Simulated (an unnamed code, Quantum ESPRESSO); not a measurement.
# blue phosphorene, 3×3 cell, one P replaced by C: simulated STM images, part 2 of 5

Aim: filled- and empty-state images of blue phosphorene, 3×3 cell, one P replaced by C in the Tersoff-Hamann picture.

Quantum ESPRESSO 7.5; plane-wave DFT, PBE, GBRV ultrasoft pseudopotentials; geometry and cross-check by the unnamed code with PAW datasets.

So far. Step 2 (Geometry from the unnamed code): The relaxation lowers the energy by 134 meV an atom.

## (3) Self-consistent run

The faces differ, yet the run goes without a dipole correction: the window maps sit close to the surface, but its vacuum levels are no clean work functions.

Level of this step: plane-wave DFT, PBE, GBRV ultrasoft pseudopotentials (Quantum ESPRESSO 7.5).

The input, scf.in:

```
&control
  prefix = 'scf'
  outdir = './out'
  pseudo_dir = './pseudo'
  calculation = 'scf'
  tprnfor = .true.
/
&system
  ibrav = 0
  nat = 18
  ntyp = 2
  ecutwfc = 40
  ecutrho = 200
  occupations = 'smearing'
  smearing = 'gaussian'
  degauss = 0.01
  nspin = 2
  starting_magnetization(2) = 0.17
/
&electrons
  conv_thr = 1e-07
  mixing_beta = 0.4
  electron_maxstep = 120
  mixing_mode = 'local-TF'
/
ATOMIC_SPECIES
  P   30.9738  p_pbe_v1.5.uspp.F.UPF
  C   12.0110  c_pbe_v1.2.uspp.F.UPF
CELL_PARAMETERS angstrom
  9.83999999997756 0.00000000000000 0.00000000000000
  -4.91999999998878 8.52168997321944 0.00000000000000
  0.00000000000000 0.00000000000000 16.24000000000000
ATOMIC_POSITIONS crystal
  P   0.216063408186 0.117269925147 0.463306424298
  P   0.216063408186 0.432126816372 0.463306424298
  P   0.223913404275 0.778623368804 0.466151384414
  P   0.554709964529 0.109419929058 0.466151384414
  P   0.558892899951 0.446113116642 0.464071295746
  P   0.554709964529 0.778623368804 0.466151384414
  P   0.901206516961 0.117269925147 0.463306424298
  P   0.887220216691 0.446113116642 0.464071295746
  P   0.887220216691 0.774440433382 0.464071295746
  C   0.111111111111 0.222222222222 0.489574052014
  P   0.107730240399 0.550004113924 0.540664042880
  P   0.107730240399 0.891059459809 0.540664042880
  P   0.442273873525 0.225603092934 0.540664042880
  P   0.442273873525 0.550004113924 0.540664042880
  P   0.444444444444 0.888888888889 0.543503980128
  P   0.783329219410 0.225603092934 0.540664042880
  P   0.777777777778 0.555555555556 0.542350397207
  P   0.783329219410 0.891059459809 0.540664042880
K_POINTS automatic
  3 3 1 0 0 0
```

Command:

```bash
> OMP_NUM_THREADS=1 mpirun -n 4 pw.x -nk 1 -in scf.in > scf.out
```

The program printed:

```text
Program PWSCF v.7.5 starts
[citation notice left out]

     Parallel version (MPI & OpenMP), running on       4 processor cores
     Number of MPI processes:                 4
     Threads/MPI process:                     1

     MPI processes distributed on     1 nodes
[...]
Current dimensions of program PWSCF are:
     Max number of different atomic species (ntypx) = 10
     Max number of k-points (npk) =  40000
     Max angular momentum in pseudopotentials (lmaxx) =  4
     Message from routine setup:
     using ibrav=0 with symmetry is DISCOURAGED, use correct ibrav instead

     R & G space division:  proc/nbgrp/npool/nimage =       4
     Subspace diagonalization in iterative solution of the eigenvalue problem:
     a serial algorithm will be used

     Parallelization info
     --------------------
     sticks:   dense  smooth     PW     G-vecs:    dense   smooth      PW
     Min        1187     952    256               109715    78537   10930
     Max        1189     957    257               109721    78538   10937
     Sum        4753    3817   1027               438871   314151   43737

     Using Slab Decomposition

     bravais-lattice index     =            0
     lattice parameter (alat)  =      18.5949  a.u.
     unit-cell volume          =    9189.7449 (a.u.)^3
     number of atoms/cell      =           18
     number of atomic types    =            2
     number of electrons       =        89.00
     number of Kohn-Sham states=           54
     kinetic-energy cutoff     =      40.0000  Ry
     charge density cutoff     =     200.0000  Ry
     scf convergence threshold =      1.0E-07
     mixing beta               =       0.4000
     number of iterations used =            8  local-TF  mixing
     Exchange-correlation= SLA  PW   PBE  PBE
                           (   1   4   3   4   0   0   0)

     celldm(1)=  18.594905  celldm(2)=   0.000000  celldm(3)=   0.000000
     celldm(4)=   0.000000  celldm(5)=   0.000000  celldm(6)=   0.000000

     crystal axes: (cart. coord. in units of alat)
               a(1) = (   1.000000   0.000000   0.000000 )
               a(2) = (  -0.500000   0.866025   0.000000 )
               a(3) = (   0.000000   0.000000   1.650407 )

     reciprocal axes: (cart. coord. in units 2 pi/alat)
               b(1) = (  1.000000  0.577350 -0.000000 )
               b(2) = (  0.000000  1.154701  0.000000 )
               b(3) = (  0.000000 -0.000000  0.605911 )

     PseudoPot. # 1 for P  read from file:
     ./pseudo/p_pbe_v1.5.uspp.F.UPF
     Pseudo is Ultrasoft + core correction, Zval =  5.0
     Generated by new atomic code, or converted to UPF format
     Using radial grid of  903 points,  6 beta functions with:
                l(1) =   0
                l(2) =   0
                l(3) =   1
                l(4) =   1
                l(5) =   2
                l(6) =   2
     Q(r) pseudized with  8 coefficients,  rinner =    1.300   1.300   1.300
                                                       1.300   1.300

     PseudoPot. # 2 for C  read from file:
     ./pseudo/c_pbe_v1.2.uspp.F.UPF
     Pseudo is Ultrasoft + core correction, Zval =  4.0
     Generated by new atomic code, or converted to UPF format
     Using radial grid of  721 points,  4 beta functions with:
                l(1) =   0
                l(2) =   0
                l(3) =   1
                l(4) =   1
     Q(r) pseudized with  8 coefficients,  rinner =    1.100   1.100   1.100

     atomic species   valence    mass     pseudopotential
     P                 5.00    30.97380     P ( 1.00)
     C                 4.00    12.01100     C ( 1.00)

     Starting magnetic structure
     atomic species   magnetization
     P               0.000
     C               0.170

      6 Sym. Ops. (no inversion) found ( 4 have fractional translation)

   Cartesian axes

     site n.     atom                  positions (alat units)
         1        P      tau(   1) = (   0.1574284   0.1015587   0.7646439  )
         2        P      tau(   2) = (   0.0000000   0.3742328   0.7646439  )
         3        P      tau(   3) = (  -0.1653983   0.6743076   0.7693393  )
         4        P      tau(   4) = (   0.5000000   0.0947604   0.7693393  )
         5        P      tau(   5) = (   0.3358363   0.3863453   0.7659063  )
         6        P      tau(   6) = (   0.1653983   0.6743076   0.7693393  )
         7        P      tau(   7) = (   0.8425716   0.1015587   0.7646439  )
         8        P      tau(   8) = (   0.6641637   0.3863453   0.7659063  )
         9        P      tau(   9) = (   0.5000000   0.6706851   0.7659063  )
        10        C      tau(  10) = (   0.0000000   0.1924501   0.8079962  )
        11        P      tau(  11) = (  -0.1672718   0.4763175   0.8923155  )
        12        P      tau(  12) = (  -0.3377995   0.7716801   0.8923155  )
        13        P      tau(  13) = (   0.3294723   0.1953780   0.8923155  )
        14        P      tau(  14) = (   0.1672718   0.4763175   0.8923155  )
        15        P      tau(  15) = (  -0.0000000   0.7698004   0.8970025  )
        16        P      tau(  16) = (   0.6705277   0.1953780   0.8923155  )
        17        P      tau(  17) = (   0.5000000   0.4811252   0.8950986  )
        18        P      tau(  18) = (   0.3377995   0.7716801   0.8923155  )

     number of k points=     3  Gaussian smearing, width (Ry)=  0.0100
                       cart. coord. in units 2pi/alat
        k(    1) = (   0.0000000   0.0000000   0.0000000), wk =   0.1111111
        k(    2) = (   0.0000000   0.3849002   0.0000000), wk =   0.6666667
        k(    3) = (   0.3333333   0.5773503   0.0000000), wk =   0.2222222

     Dense  grid:   438871 G-vectors     FFT dimensions: (  90,  90, 144)

     Smooth grid:   314151 G-vectors     FFT dimensions: (  75,  75, 125)

     Generating pointlists ...
     new r_m :   0.0771 (alat units)  1.4334 (a.u.) for type    1
     new r_m :   0.0771 (alat units)  1.4334 (a.u.) for type    2

     Initial potential from superposition of free atoms

     starting charge      88.9972, renormalised to      89.0000

     negative rho (up, down):  4.530E-04 3.664E-04
     Starting wfcs are   72 randomized atomic wfcs

     Self-consistent Calculation

     iteration #  1     ecut=    40.00 Ry     beta= 0.40
     Davidson diagonalization with overlap
[...]
total magnetization       =     0.83 Bohr mag/cell
     absolute magnetization    =     0.97 Bohr mag/cell

     iteration # 13     ecut=    40.00 Ry     beta= 0.40
[...]
negative rho (up, down):  6.326E-04 6.474E-04

[...]
total energy              =    -275.09962435 Ry
     estimated scf accuracy    <       0.00000118 Ry

     total magnetization       =     0.83 Bohr mag/cell
     absolute magnetization    =     0.97 Bohr mag/cell

     iteration # 14     ecut=    40.00 Ry     beta= 0.40
[...]
negative rho (up, down):  6.377E-04 6.531E-04

     Magnetic moment per site  (integrated on atomic sphere of radius R)
     atom   1 (R=0.077)  charge=  1.4734  magn=  0.0124
     atom   2 (R=0.077)  charge=  1.4734  magn=  0.0124
     atom   3 (R=0.077)  charge=  1.4676  magn= -0.0011
     atom   4 (R=0.077)  charge=  1.4676  magn= -0.0011
     atom   5 (R=0.077)  charge=  1.4770  magn=  0.0029
     atom   6 (R=0.077)  charge=  1.4676  magn= -0.0011
     atom   7 (R=0.077)  charge=  1.4734  magn=  0.0124
     atom   8 (R=0.077)  charge=  1.4770  magn=  0.0029
     atom   9 (R=0.077)  charge=  1.4770  magn=  0.0029
     atom  10 (R=0.077)  charge=  2.6393  magn=  0.2248
     atom  11 (R=0.077)  charge=  1.4671  magn=  0.0112
     atom  12 (R=0.077)  charge=  1.4671  magn=  0.0112
     atom  13 (R=0.077)  charge=  1.4671  magn=  0.0112
     atom  14 (R=0.077)  charge=  1.4671  magn=  0.0112
     atom  15 (R=0.077)  charge=  1.4764  magn=  0.0012
     atom  16 (R=0.077)  charge=  1.4671  magn=  0.0112
     atom  17 (R=0.077)  charge=  1.4778  magn=  0.0012
     atom  18 (R=0.077)  charge=  1.4671  magn=  0.0112

[...]
End of self-consistent calculation

 ------ SPIN UP ------------

          k = 0.0000 0.0000 0.0000 ( 39331 PWs)   bands (ev):

   -17.4159 -16.3185 -15.5129 -15.5019 -15.5019 -15.3112 -15.3112 -13.1483
   -12.8287 -12.8287 -12.6494 -10.5910 -10.5910 -10.2131 -10.1143 -10.1019
   -10.1019  -9.1540  -8.5318  -8.5318  -7.2071  -7.1158  -7.1158  -6.8674
    -6.8525  -6.8525  -5.9925  -5.9925  -4.9789  -4.9669  -4.9669  -4.9382
    -4.9324  -4.7310  -4.6033  -4.6033  -3.5509  -3.4928  -3.4928  -3.4071
    -3.4009  -3.4009  -3.1616  -3.1616  -2.5324  -1.3255  -1.2611  -1.2611
    -1.0769  -1.0769  -0.8141  -0.5937  -0.5937   0.5647

          k = 0.0000 0.3849 0.0000 ( 39272 PWs)   bands (ev):

   -17.2833 -16.6048 -16.0643 -15.7797 -15.0804 -14.6998 -14.4085 -13.9826
   -13.7519 -12.0140 -11.9203 -11.8400 -11.1168 -11.0952  -9.7349  -9.5912
    -9.3453  -8.7869  -8.0650  -7.9235  -7.1391  -6.9622  -6.9180  -6.7366
    -6.7024  -6.4031  -6.2495  -6.1842  -5.7558  -5.7308  -5.5701  -5.5220
    -5.3880  -4.7907  -4.6032  -4.1885  -4.0701  -4.0359  -3.8206  -3.6575
    -3.5465  -3.3330  -3.1293  -3.0759  -2.2077  -1.1204  -0.6984  -0.5146
    -0.4671  -0.3094  -0.1919   0.0289   0.1976   0.2861

          k = 0.3333 0.5774 0.0000 ( 39273 PWs)   bands (ev):

   -17.1804 -16.6381 -16.4989 -15.3278 -14.9937 -14.8469 -14.1687 -13.9434
   -13.8626 -12.2079 -12.1856 -12.1152 -10.9003 -10.6163 -10.4840  -9.3044
    -9.2677  -8.5735  -7.7594  -7.2048  -7.1091  -6.9543  -6.7932  -6.7691
    -6.5544  -6.4368  -6.3870  -6.1652  -6.1080  -6.0419  -5.7366  -5.6086
    -5.5306  -5.0339  -4.6210  -4.5696  -4.3490  -4.2861  -4.1401  -3.4283
    -3.4053  -3.3057  -3.2218  -3.1546  -2.1055  -0.4256   0.0003   0.0178
     0.1769   0.1978   0.2203   0.3049   0.3430   0.3834

 ------ SPIN DOWN ----------

          k = 0.0000 0.0000 0.0000 ( 39331 PWs)   bands (ev):

   -17.3200 -16.1809 -15.5091 -15.4810 -15.4810 -15.2859 -15.2859 -13.0742
   -12.8116 -12.8116 -12.6175 -10.5565 -10.5565 -10.1735 -10.0801 -10.0801
   -10.0739  -9.0699  -8.5049  -8.5049  -7.1992  -7.0914  -7.0914  -6.8102
    -6.8102  -6.6216  -5.9426  -5.9426  -4.9540  -4.9540  -4.9223  -4.9170
    -4.7921  -4.6933  -4.5523  -4.5523  -3.5272  -3.4762  -3.4762  -3.3943
    -3.3702  -3.3702  -3.0793  -3.0793  -2.1081  -1.2521  -1.2335  -1.2335
    -1.0633  -1.0633  -0.6678  -0.5763  -0.5763   0.6527

          k = 0.0000 0.3849 0.0000 ( 39272 PWs)   bands (ev):

   -17.1633 -16.5470 -16.0250 -15.7570 -15.0240 -14.6763 -14.3828 -13.9512
   -13.7283 -11.9716 -11.8922 -11.8051 -11.0926 -11.0573  -9.7038  -9.5650
    -9.3218  -8.6758  -8.0268  -7.8917  -7.0843  -6.9375  -6.8447  -6.6909
    -6.6587  -6.3580  -6.2226  -6.0439  -5.7362  -5.7015  -5.4887  -5.4559
    -5.3568  -4.7673  -4.5853  -4.1280  -4.0014  -3.9903  -3.8044  -3.5940
    -3.4926  -3.3014  -3.0922  -3.0096  -1.7530  -1.0585  -0.6595  -0.4786
    -0.4377  -0.2784  -0.1751   0.0770   0.2154   0.3152

          k = 0.3333 0.5774 0.0000 ( 39273 PWs)   bands (ev):

   -17.0171 -16.6243 -16.4837 -15.2401 -14.9796 -14.8201 -14.1309 -13.9165
   -13.8472 -12.1824 -12.1675 -12.0596 -10.8722 -10.5640 -10.4630  -9.2812
    -9.2450  -8.4510  -7.7003  -7.1487  -7.0827  -6.9413  -6.7744  -6.7114
    -6.5364  -6.3428  -6.2848  -6.1054  -6.0847  -6.0121  -5.7112  -5.4935
    -5.4867  -5.0162  -4.6002  -4.5553  -4.2654  -4.2490  -4.0670  -3.4035
    -3.3555  -3.2751  -3.1307  -3.1160  -1.6016  -0.3910   0.0491   0.0510
     0.1989   0.2261   0.2672   0.3238   0.3651   0.3925

     the Fermi energy is    -2.0419 ev

!    total energy              =    -275.09962456 Ry
     estimated scf accuracy    <       0.00000006 Ry
     smearing contrib. (-TS)   =      -0.00119728 Ry
     internal energy E=F+TS    =    -275.09842729 Ry

     The total energy is F=E-TS. E is the sum of the following terms:
     one-electron contribution =   -1098.25928247 Ry
     hartree contribution      =     562.77149040 Ry
     xc contribution           =    -103.38969404 Ry
     ewald contribution        =     363.77905883 Ry

     total magnetization       =     0.83 Bohr mag/cell
     absolute magnetization    =     0.97 Bohr mag/cell

     convergence has been achieved in  14 iterations

     negative rho (up, down):  6.377E-04 6.531E-04

     Forces acting on atoms (cartesian axes, Ry/au):

     atom    1 type  1   force =     0.00098227   -0.00056711    0.00003026
     atom    2 type  1   force =     0.00000000    0.00113423    0.00003026
     atom    3 type  1   force =     0.00015689    0.00009058    0.00029735
     atom    4 type  1   force =     0.00000000   -0.00018116    0.00029735
     atom    5 type  1   force =    -0.00018267   -0.00010546    0.00024586
     atom    6 type  1   force =    -0.00015689    0.00009058    0.00029735
     atom    7 type  1   force =    -0.00098227   -0.00056711    0.00003026
     atom    8 type  1   force =     0.00018267   -0.00010546    0.00024586
     atom    9 type  1   force =    -0.00000000    0.00021092    0.00024586
     atom   10 type  2   force =     0.00000000    0.00000000    0.00057609
     atom   11 type  1   force =     0.00016418   -0.00002481   -0.00030200
     atom   12 type  1   force =     0.00006060    0.00015459   -0.00030200
     atom   13 type  1   force =    -0.00010358   -0.00012977   -0.00030200
     atom   14 type  1   force =    -0.00016418   -0.00002481   -0.00030200
     atom   15 type  1   force =     0.00000000    0.00000000   -0.00038083
     atom   16 type  1   force =     0.00010358   -0.00012977   -0.00030200
     atom   17 type  1   force =     0.00000000   -0.00000000   -0.00010368
     atom   18 type  1   force =    -0.00006060    0.00015459   -0.00030200

     Total force =     0.002396     Total SCF correction =     0.000387
     SCF correction compared to forces is large: reduce conv_thr to get better values

[...]
=------------------------------------------------------------------------------=
   JOB DONE.
=------------------------------------------------------------------------------=
```

Read from the output:

| Property | Result |
| --- | --- |
| free energy | -3742.9211 eV |
| energy at zero smearing | -3742.9129 eV |
| Fermi energy | -2.042 eV |
| magnetization | 0.83 μB |
| absolute magnetization | 0.97 μB |

Routines nest. By routine:

```tsv
routine	calls
PWSCF	1
electrons	1
c_bands	15
cegterg	90
h_psi	455
fftw	31568
vloc_psi	455
sum_band	15
calbec	569
h_psi:calbec	455
add_vuspsi	455
s_psi	455
newd	15
mix_rho	15
```

## (4) Electrostatic potential

The electrostatic potential (plot_num = 11) is written and averaged over planes.

The input, pot.in:

```
&inputpp
  prefix = 'scf'
  outdir = './out'
  filplot = 'pot.dat'
  plot_num = 11
/
```

Command:

```bash
> OMP_NUM_THREADS=1 mpirun -n 4 pp.x -in pot.in > pot.out
```

The program printed:

```text
[banner, memory and clock lines left out]
Program POST-PROC v.7.5 starts

          URL

     ./out/scf.save/

     IMPORTANT: XC functional enforced from input :
     Exchange-correlation= PBE
                           (   1   4   3   4   0   0   0)
     Any further DFT definition will be discarded
     Please, verify this is what you really want

     negative rho (up, down):  6.377E-04 6.531E-04

     Calling punch_plot, plot_num =  11
     Writing data to file  pot.dat
     Message from routine chdens:
     namelist plot not found or invalid, exiting
```

Read from the output:

- slope of the potential above: 0.002939 eV/Å
- upper vacuum line continued to the top atoms, over the Fermi level: 5.047 eV
- slope of the potential below: 0.002783 eV/Å
- lower vacuum line continued to the bottom atoms, over the Fermi level: 5.090 eV

Electrostatic potential energy of an electron; zero at the Fermi level. Table of potential energy, planar mean by z:

```tsv
z (Å)	potential energy, planar mean (eV)
0.0	5.07
0.5	5.07
1.0	5.07
1.5	5.07
2.0	5.07
2.5	5.08
3.0	5.08
3.5	5.08
4.0	5.08
4.5	5.07
5.0	5.05
5.5	4.94
6.0	4.49
6.5	2.61
7.0	-4.45
7.5	-14.0
8.0	-11.1
8.5	-11.2
9.0	-10.0
9.5	-0.456
10.0	3.67
10.5	4.72
11.0	4.97
11.5	5.03
12.0	5.05
12.5	5.06
13.0	5.06
13.5	5.06
14.0	5.06
14.5	5.06
15.0	5.07
15.5	5.07
16.0	5.07
```

A straight line through the vacuum has a slope of 3 meV/Å; the tail of the density may enter that fit.

[end of part 2 of 5]

[Logs are printed without paths, hosts, clocks, repeated set-up lines and the standing remarks that a program may print on its own settings, such as how far it seeks lower states.]

[Hosts, paths, dates, database ids (printed as entryN), source tags and the programs' standing remarks are cut or masked in the printed files.]

[Maps of the electrostatic potential energy from the unnamed code leave out the sawtooth potential of an applied field or a dipole correction, so their vacuum need not be flat; planar profiles and work functions include it.]
